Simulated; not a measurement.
# AgC (built on the sites of a database entry of TlC): phonon inputs changed, part 2 of 2

Aim: a phonon run on AgC (built on the sites of a database entry of TlC) at the usual settings, then tests of other inputs against it.

DFT LDA, scalar-relativistic, plane waves, PAW.

So far, highest frequency on the path or at a solved wavevector (cm⁻¹): step 3 (phonons on a q mesh) 326; step 5 (q mesh 2×2×2, occupations Gaussian, smearing width 0.01 eV) 287.

The structure was built from a prototype and need not be the compound's stable phase.

## 6. Test: shifted k mesh

The change under test: shifted k mesh. A shifted mesh samples other points and can lower the symmetry. Against the base run the input also has a 2×2×2 q mesh.

File input.yaml:

```yaml
crystal:
  lattice:
    - [0.0, 2.2603460705, 2.2603460705]
    - [2.2603460705, 0.0, 2.2603460705]
    - [2.2603460705, 2.2603460705, 0.0]
  atoms:
    - { symbol: Ag, position: [0.0, 0.0, 0.0] }
    - { symbol: C, position: [0.5, 0.5, 0.5] }
kpoints:
  mp_grid: { grid: [16, 16, 16], shift: [0.5, 0.5, 0.5] }
hamiltonian:
  xc: lda
scf:
  occupations: { method: methfessel_paxton, width: 0.15 }
output:
  eigenvalues: true
phonons:
  method: dfpt
  qmesh: [2, 2, 2]
  temperatures: { t_max: 1000, t_step: 50 }
  qpath:
    path:
      - [[0.0, 0.0, 0.0], [0.5, 0.0, 0.5], [0.625, 0.25, 0.625]]
      - [[0.375, 0.375, 0.75], [0.0, 0.0, 0.0], [0.5, 0.5, 0.5], [0.5, 0.25, 0.75], [0.5, 0.0, 0.5]]
    npoints: 10
```

On the command line:

```console
$ dft run input.yaml --threads 4 --pin off --max-ram 7168MiB --backend cpu --events-out ev --progress --plain --runs-dir out
```

Numbers of over 12 decimals in the logs are rounded to 6 here.

What it wrote:

```text
Warning: crystal.symmetry: narrowed to the stabiliser of the k-point mesh — unitary ops 48 → 12; excluded 36 operations that carry a point of the 16×16×16 mesh (shift [0.5, 0.5, 0.5]) off the mesh (the run samples exactly the mesh kpoints.mp_grid names, as under crystal.symmetry.detect: false, and its converged state has the mesh's symmetry, not the crystal's; ε∞, the Born charges and the force constants of a linear  [...]
Engine: dft, aarch64-unknown-linux-gnu
Pseudopotentials: kind: paw
Pseudopotential: Ag, paw, valence charge 19, recommended cutoff 420 eV (normal), Ag.paw
Pseudopotential: C, paw, valence charge 4, recommended cutoff 420 eV (normal), C.paw
Functional definition: SPW92
  exchange = slater_x
  correlation = pw_c
Crystal: 2 atoms, lattice volume = 23.097 Å³
Basis set: ecut = 420 eV, 459 PW (Γ), exchange–correlation on 48×48×48 points (8 copies of the dense FFT grid, shifted against one another)
Bands: 16, of which v1, the nominal top of the filled ones, is band 12 counted from 1 (11 counted from 0)
Symmetry: 12 space group operations
k-points: 408 of 4096
Non-local potential: Ag, projectors of the file, l = 0: 3, l = 1: 2, l = 2: 2, l = 3: 1
Non-local potential: C, projectors of the file, l = 0: 2, l = 1: 2, l = 2: 1
PAW form: soft (Blöchl's): semilocal exchange-correlation on the pseudo side does not see the compensation charge
PAW frozen core: Ag, regenerated for the run's functional, and the local potential with it (the file was generated under x = pbe(κ = 0.804, μ = 0.219515), c = pbe(β = 0.066725))
PAW frozen core: C, regenerated for the run's functional, and the local potential with it (the file was generated under x = pbe(κ = 0.804, μ = 0.219515), c = pbe(β = 0.066725))
PAW one-centre angular grid: Ag, 590 points (default); XC on 64 Gauss nodes
PAW one-centre angular grid: C, 110 points (default); XC on 64 Gauss nodes
Initial density: superposition of atomic densities (neutral atoms: chi_scale 0, normalization atom), corrected by the library's trained network
Initial wavefunctions: pseudopotential atomic-orbital guess
Functional: x = slater, c = lda
SCF iter   1: F=—  HF=-7696.779005 eV  |F-HF|=—  |Δ(HF+E_count)|=         —  Δρ=1.21e-2  dr2=2.65e-2  ethr=1.77e-3  ⟨swp⟩=4.1  Hψ=27646  notcnv=0
preconditioner: auto → none  [metal: Δε(μ)=0.015 eV  Ē_g=12.725 eV  σ=0.150 eV  W_gap=0.08  n_scr=8 (ndim 8)  ℏωp=29.9 eV  f_vac=0.000  D(μ)=0.99/eV (n_scr^D=8)  sad-step TF]
SCF iter   2: F=—  HF=-7696.774090 eV  |F-HF|=—  |Δ(HF+E_count)|=   4.92e-3  S|Δr|=    0.00e0  Δρ=5.79e-3  dr2=6.05e-3  ethr=1.15e-4  ⟨swp⟩=1.0  Hψ=9792  notcnv=0
SCF iter   3: F=—  HF=-7696.772634 eV  |F-HF|=—  |Δ(HF+E_count)|=   1.46e-3  S|Δr|=    0.00e0  Δρ=6.74e-4  dr2=6.36e-5  ethr=2.63e-5  ⟨swp⟩=2.6  Hψ=9042  notcnv=0
SCF iter   4: F=—  HF=-7696.772614 eV  |F-HF|=—  |Δ(HF+E_count)|=   2.02e-5  S|Δr|=    0.00e0  Δρ=5.61e-5  dr2=4.43e-7  ethr=2.76e-7  ⟨swp⟩=2.4  Hψ=10921  notcnv=0  defer=1
SCF iter   5: F=—  HF=-7696.772614 eV  |F-HF|=—  |Δ(HF+E_count)|=   5.36e-7  S|Δr|=    0.00e0  Δρ=4.40e-6  dr2=3.47e-9  ethr=1.93e-9  ⟨swp⟩=2.4  Hψ=11249  notcnv=0  defer=1
SCF iter   6: F=—  HF=-7696.772614 eV  |F-HF|=—  |Δ(HF+E_count)|=  5.98e-10  S|Δr|=    0.00e0  Δρ=7.40e-7  dr2=1.09e-10  ethr=1.51e-11  ⟨swp⟩=2.0  Hψ=9532  notcnv=0  defer=1
SCF iter   7: F=-7696.772614 eV  HF=-7696.772614 eV  |F-HF|=0.00e0  |Δ(HF+E_count)|=  5.09e-11  S|Δr|=    0.00e0  Δρ=4.28e-8  dr2=2.86e-13  ethr=1.00e-12  ⟨swp⟩=6.0  Hψ=27039  notcnv=0
SCF 1 converged in 7 iterations: F = -7696.772614 eV  dr2 = 2.86e-13
[...]
phonons: the bands overlap, so this run is a metal and interpolates without the dipole-dipole term. If the crystal is really an insulator or semiconductor, its LO-TO splitting is missing
NSCF: frozen V_eff on 408 k-points
WARN: eigensolver did not converge in 3 slots of this pass, the one above among them; of largest residual over every band (k=15): 1 band(s) unlocked (lowest unlocked band 15, counted from 0; max residual 5.36e-6 eV among the unlocked bands, 5.36e-6 eV over every band); of lowest unlocked band (k=0): band 15
NSCF: frozen V_eff on 1088 k-points
DFPT response loops at q = (0, 0, 0) (fractional): preconditioner auto → Kerker (q_TF=auto, 2.726 Å⁻¹) (partly filled bands, converged f_vac=0.000); β = 1.00, the filter's whole step (`scf.mixing.beta` (0.50) is not read by the response loops under this deck's `scf.mixing.preconditioner`; to damp them name `kerker` or `kerker_dos`, under which they read `scf.mixing.beta`, and type it under 1.00, their step now; both keys bind the ground state too); Broyden in place of MSR1
NSCF: frozen V_eff on 4096 k-points
DFPT response loops at q = (0, 0, -0.5) (fractional): mixed as the last ones told, above
```

The job ended after 60 s (4 threads of Arm Neoverse V2, shared host; peak memory 1.9 GiB).

The run was cut off at the time limit after its SCF cycle had converged; no result of it is taken.

The program's message: “Warning: rende”

## 7. Summary of results

```yaml
highest_optical_mode_at_the_zone_centre_no_lo_to_term_base: 242 cm⁻¹
lowest_optical_zone_centre_mode_base: 242 cm⁻¹
highest_optical_mode_at_the_zone_centre_no_lo_to_term_gaussian_smearing_0p01_ev: 248 cm⁻¹
lowest_optical_zone_centre_mode_gaussian_smearing_0p01_ev: 248 cm⁻¹
```

With a key typed from memory the run was refused at the start: a misspelt key. With Gaussian smearing 0.01 eV the modes at Γ move by up to 5.9 cm⁻¹. With shifted k mesh the run was stopped at its time limit after 60 s, which says nothing on the setting. The base run itself has imaginary modes: it ran to its end, but the structure is not a minimum. With no gap, or one that is small against the smearing, the frequencies hang on the k mesh and the smearing, most of all near Kohn anomalies. The phonon runs are without spin polarisation, although the cell has an odd electron count. A phonon run warned that its eigensolver left some bands unconverged in a pass. The starting cell was built on a prototype and not taken from a measurement, so the phase need not exist. These are harmonic frequencies at zero temperature: anharmonic shifts, linewidths and thermal expansion are left out.

[Logs are printed without paths, hosts, clocks, repeated set-up lines and the standing remarks that a program may print on its own settings, such as how far it seeks lower states.]

[Hosts, paths, dates, database ids (printed as entryN), source tags and the programs' standing remarks are cut or masked in the printed files.]
